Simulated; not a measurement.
# TlCl (model cell, started as layered BN type): from the cell to its phonons, part 2 of 3

Task: relax TlCl (model cell, started as layered BN type), then find its harmonic phonons.

DFT PBEsol, scalar-relativistic, plane waves, PAW.

So far: The structure; Bringing the structure to rest.

The structure was built from a prototype and need not be the compound's stable phase.

### 3. Relaxation

The relaxation is repeated from its end on the same settings, as a check that it has come to rest.

File input.yaml:

```yaml
crystal:
  lattice:
    - [5.3454370193, 0.0, 0.0]
    - [-2.6727185096, 4.629284253, 0.0]
    - [0.0, 0.0, 6.3087961727]
  atoms:
    - { symbol: Tl, position: [0.3333333333, 0.6666666667, 0.25] }
    - { symbol: Tl, position: [0.6666666667, 0.3333333333, 0.75] }
    - { symbol: Cl, position: [0.6666666667, 0.3333333333, 0.25] }
    - { symbol: Cl, position: [0.3333333333, 0.6666666667, 0.75] }
kpoints:
  mp_grid: { grid: [6, 6, 4] }
hamiltonian:
  xc: pbesol
scf:
  occupations: { method: gaussian, width: 0.02 }
output:
  forces: true
  stress: true
  eigenvalues: true
relax:
  adjacent_minimum: "off"
  f_tol: 0.005
  max_steps: 80
  cell: { stress_tol: 0.05 }
```

Launch:

```sh
$ dft run input.yaml --threads 4 --pin off --max-ram 7168MiB --backend cpu --events-out ev --progress --plain --runs-dir out
```

Numbers of over 12 decimals in the logs are rounded to 6 here.

What it wrote:

```text
[...]
Crystal: 4 atoms, lattice volume = 156.115 Å³
Basis set: ecut = 420 eV, 3039 PW (Γ), exchange–correlation on 72×72×90 points (8 copies of the dense FFT grid, shifted against one another)
Bands: 24, of which v1, the nominal top of the filled ones, is band 20 counted from 1 (19 counted from 0)
Symmetry: 24 space group operations
[...]
k-points: 21 of 144
[...]
--- Relaxed structure (1 steps of the walk, 1 accepted, 1 SCFs on fresh bases) ---
[...]
cell:  # Å, volume = 156.1146 Å³
    - [5.345437, -2.886757561250211e-11, 0.0]
    - [-2.672719, 4.629284, 0.0]
    - [0.0, 0.0, 6.3087961727]
  atoms:
    - { symbol: Tl, position: [0.333333, 0.666667, 0.250000] }
    - { symbol: Tl, position: [0.666667, 0.333333, 0.75] }
    - { symbol: Cl, position: [0.666667, 0.333333, 0.250000] }
    - { symbol: Cl, position: [0.333333, 0.666667, 0.75] }
[key lines of the parts left out:]
SCF converged after 6 iterations
Free energy (F): -24716.465870 eV
Fermi energy:    3.838124 eV
P = ⅓ Tr σ = 0.0083 GPa (0.083 kbar)
```

Elapsed: 2.2 s, on 4 threads of Arm Neoverse V2, shared host; peak memory 0.46 GiB; 7.7 s of CPU time.

Little changed from the start: no atom moved by 0.005 Å and no cell edge by 0.1 %.

This step gave:

| Item | Value |
| --- | --- |
| pressure | 0.008326 GPa |

In this step the volume went from 39.03 to 39.03 Å³/atom.

### 4. Relaxing to small forces for the phonons

Phonons need a cell at rest on their own settings, so the relaxation is repeated with tight tolerances on forces and stress, using the mesh and the filling of the phonon run that follows.

Changes to input.yaml since step 3:

```diff
@@ -15,3 +15,3 @@
 scf:
-  occupations: { method: gaussian, width: 0.02 }
+  occupations: { method: fixed }
 output:
@@ -22,4 +22,4 @@
   adjacent_minimum: "off"
-  f_tol: 0.005
-  max_steps: 80
-  cell: { stress_tol: 0.05 }
+  f_tol: 0.001
+  max_steps: 60
+  cell: { stress_tol: 0.01 }
```

What it wrote:

```text
[...]
Crystal: 4 atoms, lattice volume = 156.115 Å³
Basis set: ecut = 420 eV, 3039 PW (Γ), exchange–correlation on 72×72×90 points (8 copies of the dense FFT grid, shifted against one another)
Bands: 24, of which v1, the nominal top of the filled ones, is band 20 counted from 1 (19 counted from 0)
Symmetry: 24 space group operations
[...]
k-points: 21 of 144
[...]
--- Relaxed structure (3 steps of the walk, 3 accepted, 1 SCFs on fresh bases) ---
[...]
cell:  # Å, volume = 156.2001 Å³
    - [5.348346, -2.888328788568794e-11, 0]
    - [-2.674173, 4.631804, 0]
    - [0, 0, 6.305385]
  atoms:
    - { symbol: Tl, position: [0.333333, 0.666667, 0.25] }
    - { symbol: Tl, position: [0.666667, 0.333333, 0.750000] }
    - { symbol: Cl, position: [0.666667, 0.333333, 0.25] }
    - { symbol: Cl, position: [0.333333, 0.666667, 0.750000] }
[key lines of the parts left out:]
SCF converged after 4 iterations
Free energy (F): -24716.465881 eV
Fermi energy:    2.259739 eV
P = ⅓ Tr σ = 0.0010 GPa (0.010 kbar)
```

It took 3.7 s on 4 threads; peak memory 0.46 GiB.

Little changed from the start: no atom moved by 0.005 Å and no cell edge by 0.1 %.

This step gave:

```
pressure          : 9.83e-4 GPa
gap on the k-mesh : 3.147 eV
volume per atom   : 39.05 Å³
```

The forces vanish by symmetry and the pressure is 0.001 GPa, within the tolerances set. The cell now holds 39.05 Å³/atom.

### 5. Modes at Γ

The zone centre comes first: it holds the modes that light can see, as far as symmetry allows. The response to a homogeneous field gives the Born charges and the dielectric tensor, and its change with displacement the Raman tensors.

File input.yaml:

```yaml
crystal:
  lattice:
    - [5.3483464828, 0.0, 0.0]
    - [-2.6741732414, 4.6318039224, 0.0]
    - [0.0, 0.0, 6.3053847926]
  atoms:
    - { symbol: Tl, position: [0.3333333333, 0.6666666667, 0.25] }
    - { symbol: Tl, position: [0.6666666667, 0.3333333333, 0.75] }
    - { symbol: Cl, position: [0.6666666667, 0.3333333333, 0.25] }
    - { symbol: Cl, position: [0.3333333333, 0.6666666667, 0.75] }
kpoints:
  mp_grid: { grid: [6, 6, 4] }
hamiltonian:
  xc: pbesol
scf:
  occupations: { method: fixed }
output:
  eigenvalues: true
phonons:
  method: dfpt
  dielectric: true
  rigid_motions: translations
  raman: true
```

What it wrote:

```text
[...]
Crystal: 4 atoms, lattice volume = 156.200 Å³
Basis set: ecut = 420 eV, 3039 PW (Γ), exchange–correlation on 72×72×96 points (8 copies of the dense FFT grid, shifted against one another)
Bands: 24, of which v1, the nominal top of the filled ones, is band 20 counted from 1 (19 counted from 0)
Symmetry: 24 space group operations
k-points: 47 of 144 (irreducible under 2 space group operations, time reversal used)
[...]
SCF iter   1: F=—  HF=-24716.473002 eV  |F-HF|=—  |Δ(HF+E_count)|=         —  Δρ=3.14e-3  dr2=2.48e-2  ethr=1.77e-3  ⟨swp⟩=4.5  Hψ=4103  notcnv=0  defer=68
[...]
SCF iter   8: F=-24716.465881 eV  HF=-24716.465881 eV  |F-HF|=2.84e-10  |Δ(HF+E_count)|=   4.01e-9  Δρ=1.72e-7  dr2=6.34e-11  ethr=1.00e-12  ⟨swp⟩=7.7  Hψ=7643  notcnv=0
SCF 1 converged in 8 iterations: F = -24716.465881 eV  dr2 = 6.34e-11
[...]
DFPT response loops at Γ: preconditioner auto → none (the input reference at scf.mixing.eps_inf says where Resta's filter doesn't serve); β = 0.50; Broyden in place of MSR1
── the response to a field inside a basis, on 8×8×6 k-points: an SCF that follows is theirs, and a resumed run solves both again ──
Bands: 21, of which v1, the nominal top of the filled ones, is band 20 counted from 1 (19 counted from 0)
k-points: 60
[...]
Eigensolver: Dense (60 Hₖ)
SCF iter   1: F=—  HF=-24716.460720 eV  |F-HF|=—  |Δ(HF+E_count)|=         —  Δρ=9.36e-5  dr2=5.12e-6  ethr=1.00e-1
[...]
SCF iter   5: F=-24716.460723 eV  HF=-24716.460723 eV  |F-HF|=3.13e-10  |Δ(HF+E_count)|=   4.79e-9  Δρ=2.14e-7  dr2=9.17e-11  ethr=8.29e-12
SCF 1 converged in 5 iterations: F = -24716.460723 eV  dr2 = 9.17e-11
[...]
WARN: field response: ε∞ stands inside a basis, on 8×8×6 points; the force constants stand on the 6×6×4 k-mesh, whose period is 13.12 times the interband length at k = (0.3333, 0.3333, -0.5000), direct gap 3.195 eV, under 14: take them and everything formed from them as unconverged, and compare with a denser kpoints.mp_grid
SCF converged after 8 iterations
Free energy (F): -24716.465881 eV
[...]
Internal energy: -24716.465881 eV  (E = F + TS)
E sigma→0 (E₀):  -24716.465881 eV
Fermi energy:    2.259736 eV
[...]
--- Band table (eV; the first three rows and the last of 47) ---
  k-point 0: bands = [... 16 lower, 0.0292, 0.4015, 0.4812, 0.4812, 6.7787, 6.7787, 7.1866, 7.1866]
  k-point 1: bands = [... 16 lower, 0.4134, 0.4275, 0.4275, 1.0037, 6.6977, 6.6977, 6.9887, 6.9887]
  k-point 2: bands = [... 16 lower, 0.2780, 0.2780, 1.4328, 1.4328, 6.4276, 6.4276, 6.7161, 6.7161]
  k-point 46: bands = [... 16 lower, 0.1922, 0.4492, 1.6798, 1.7447, 5.8544, 6.1137, 7.1789, 7.6613]
--- Phonons (Γ-DFPT): 4 representative perturbations + reference, on 47 of 144 k-points (Σ response iterations 12) ---
  k mesh reduced under 2 symmetry operations, with k and −k counted as one. Each operation leaves every solved perturbation unchanged. A smaller set is not considered because the run solves the response to a homogeneous field
  ASR residual: 7.533e-5 → 0.000e0 eV/Å²; symmetrization residual: 1.233e-5 eV/Å²
  ASR residual per site (eV/Å²): 7.53e-5 7.53e-5 6.23e-5 6.23e-5
  Γ frequencies (cm⁻¹): 0.00 0.00 0.00 20.57 20.57 32.81 58.31 75.58 94.53 94.53 104.20 104.20
  ε∞ (high-frequency dielectric tensor):
        3.322391     0.000000     0.000000
        0.000000     3.322391     0.000000
        0.000000     0.000000     3.994356
  ε⁰ (static dielectric tensor: ions relaxed, cell fixed):
        7.517177     0.000000     0.000000
        0.000000     7.517177    -0.000000
        0.000000    -0.000000    18.108464
  ε⁰ − ε∞ (ionic part):
        4.194786     0.000000     0.000000
        0.000000     4.194786    -0.000000
        0.000000    -0.000000    14.114107
  softest optical mode at Γ: 20.57 cm⁻¹; the repairs (sum rule, projections) moved no ω² at Γ by more than (1.27 cm⁻¹)²
  Born effective charges Z* (e; rows j = field, columns β = displacement):
    site 0:
         1.47785    0.00000    0.00000
         0.00000    1.47785    0.00000
         0.00000    0.00000    1.96630
    site 1:
         1.47785   -0.00000    0.00000
         0.00000    1.47785    0.00000
         0.00000    0.00000    1.96630
    site 2:
        -1.47785   -0.00000    0.00000
        -0.00000   -1.47785    0.00000
         0.00000    0.00000   -1.96630
    site 3:
        -1.47785   -0.00000    0.00000
         0.00000   -1.47785    0.00000
         0.00000    0.00000   -1.96630
  Z* charge neutrality: 6.535e-3 e pre-enforcement
  solved inside a basis spanned on kpoints, on 8×8×6 k-points transformed towards the longest dipole: ε∞ is read to err by 1.4e-2, Z* by 1.6e-2 e (field_mesh: kpoints solves on kpoints); Z* is corrected for what the basis lacks
  Raman tensors (in the event stream and the table raman_tensors.tsv): an entry may err by 1.1e-2 Å², one of the second-order susceptibility by 5.4e-20 pm/V (basis, points and sum rule); their sum over the sites missed zero by 8.882e-16 Å² ahead of its enforcement
  optical modes at Γ without the LO–TO term, one row a degenerate level:
      ω (cm⁻¹)  modes    IR ((D/Å)²/amu)  static Raman (Å⁴/amu)  depolarisation
         20.57      2             0.0000                 0.0002           0.750
         32.81      1             0.0000                 0.0000               —
         58.31      1             0.0000                 0.0000               —
         75.58      1             5.9053                 0.0000               —
         94.53      2             0.0000               168.4967           0.750
        104.20      2             6.6716                 0.0000               —
  optical modes at Γ + LO–TO along q̂ = [1.0000, 0.0000, 0.0000]:
      ω (cm⁻¹)  modes    IR ((D/Å)²/amu)  static Raman (Å⁴/amu)  depolarisation
         20.57      2             0.0000                 0.0002           0.750
         32.81      1             0.0000                 0.0000               —
         58.31      1             0.0000                 0.0000               —
         75.58      1             5.9053                 0.0000               —
         94.53      2             0.0000               168.4967           0.750
        104.20      1             3.3358                 0.0000               —
        156.74      1             3.3358                 0.0000               —
  optical modes at Γ + LO–TO along q̂ = [0.0000, 1.0000, 0.0000]:
      ω (cm⁻¹)  modes    IR ((D/Å)²/amu)  static Raman (Å⁴/amu)  depolarisation
         20.57      2             0.0000                 0.0002           0.750
         32.81      1             0.0000                 0.0000               —
         58.31      1             0.0000                 0.0000               —
         75.58      1             5.9053                 0.0000               —
         94.53      2             0.0000               168.4967           0.750
        104.20      1             3.3358                 0.0000               —
        156.74      1             3.3358                 0.0000               —
  optical modes at Γ + LO–TO along q̂ = [0.0000, 0.0000, 1.0000]:
      ω (cm⁻¹)  modes    IR ((D/Å)²/amu)  static Raman (Å⁴/amu)  depolarisation
         20.57      2             0.0000                 0.0002           0.750
         32.81      1             0.0000                 0.0000               —
         58.31      1             0.0000                 0.0000               —
         94.53      2             0.0000               168.4967           0.750
        104.20      2             6.6716                 0.0000               —
        160.93      1             5.9053                 0.0000               —
```

Run time: 4.1 min. Hardware: 4 threads; peak memory 2 GiB.

Reading the cycles: dr2 is the Hartree energy of the density residual (eV), the measure of convergence; HF is the Harris–Foulkes estimate of the energy, which meets the free energy F at convergence.

Numbers from this step:

* sum-rule residual before enforcement: 7.53e-5 eV/Å²
* miss of the charge sum rule: 0.006535 e
* estimated error of the dielectric tensor: 0.01449
* estimated error of the Born charges: 0.01611 e
* point group: 6/mmm
* highest optical mode at the zone centre (no LO-TO term): 104.2 cm⁻¹
* lowest optical zone-centre mode: 20.57 cm⁻¹
* mean high-frequency dielectric constant: 3.546
* largest Born charge (third of the trace): 1.641 e
* mean static dielectric constant: 11.05
* top of the zone-centre spectrum with the field: 160.9 cm⁻¹

Without the LO-TO term. Patterns of degenerate modes are one choice out of their space. The modes at Γ (shares of kinetic energy by element, %):

```tsv
mode	frequency (cm⁻¹)	symmetry	Tl %	Cl %
1	0.0	acoustic	85	15
2	0.0	acoustic	85	15
3	0.0	acoustic	85	15
4	20.6	E2g	82	18
5	20.6	E2g	82	18
6	32.8	B1g	62	38
7	58.3	B1g	38	62
8	75.6	A2u	15	85
9	94.5	E2g	18	82
10	94.5	E2g	18	82
11	104.2	E1u	15	85
12	104.2	E1u	15	85
```

Displacements in mode 4 (20.6 cm⁻¹), the largest set to 1:
```
Tl1  0.11  0.90  0.00
Tl2 -0.11 -0.90  0.00
Cl3  0.13  1.00  0.00
Cl4 -0.13 -1.00  0.00
```

Displacements in mode 7 (58.3 cm⁻¹), the largest set to 1:
```
Tl1  0.00  0.00  0.32
Tl2  0.00  0.00 -0.32
Cl3  0.00  0.00  1.00
Cl4  0.00  0.00 -1.00
```

Optical modes at the zone centre, without and with the macroscopic field of the longitudinal modes; each column is sorted by frequency, so a row need not hold one and the same mode. Modes with and without the field, by row:

```tsv
rank among optical modes	no field (cm⁻¹)	q along (1, 0, 0) (cm⁻¹)	q along (0, 0, 1) (cm⁻¹)
1	20.6	20.6	20.6
2	20.6	20.6	20.6
3	32.8	32.8	32.8
4	58.3	58.3	58.3
5	75.6	75.6	94.5
6	94.5	94.5	94.5
7	94.5	94.5	104.2
8	104.2	104.2	104.2
9	104.2	156.7	160.9
```

Born charge (rows field, columns displacement) (e), principal values of the symmetric part by kind of site:

```tsv
atom	atoms with these values	low	middle	high	mean
Tl1	2	1.48	1.48	1.97	1.64
Cl3	2	-1.97	-1.48	-1.48	-1.64
```

In full for Cl3:

```
-1.48  0.00  0.00
 0.00 -1.48  0.00
 0.00  0.00 -1.97
```

High-frequency dielectric tensor:

```
3.32 0.00 0.00
0.00 3.32 0.00
0.00 0.00 3.99
```

Static dielectric tensor (ions relaxed, fixed cell):

```
 7.52  0.00  0.00
 0.00  7.52  0.00
 0.00  0.00 18.11
```

Transverse modes. Infrared lines, with heights relative to the strongest:

```tsv
position (cm⁻¹)	label	relative intensity
21	E2g	0.0
33	B1g	0.0
58	B1g	0.0
76	A2u	89
94	E2g	0.0
104	E1u	100
```

Activity x (w_L - w)^4 (n + 1)/w, 532 nm, 300 K; modes without the macroscopic field alone. Lines of the Raman spectrum (strongest = 100):

```tsv
position (cm⁻¹)	label	relative intensity
21	E2g	0.0
33	B1g	0.0
58	B1g	0.0
76	A2u	0.0
94	E2g	100
104	E1u	0.0
```

Before it was imposed, the acoustic sum rule was missed by 7.5e-5 eV/Å² and the charge sum rule by 0.0065 e. Small misses are needed for a sound result but don't prove that mesh and cutoff are converged. The lowest optical mode is real, 20.6 cm⁻¹.

The log warns of the k mesh: “the force constants stand on the 6×6×4 k-mesh, whose period is 13.12 times the interband length at k = (0.3333, 0.3333, -0.5000), direct gap 3.195 eV, under 14: take them and everything formed from them as unconverged”.

(Part 2 of 3 ends here.)

[Logs are printed without paths, hosts, clocks, repeated set-up lines and the standing remarks that a program may print on its own settings, such as how far it seeks lower states.]

[Hosts, paths, dates, database ids (printed as entryN), source tags and the programs' standing remarks are cut or masked in the printed files.]
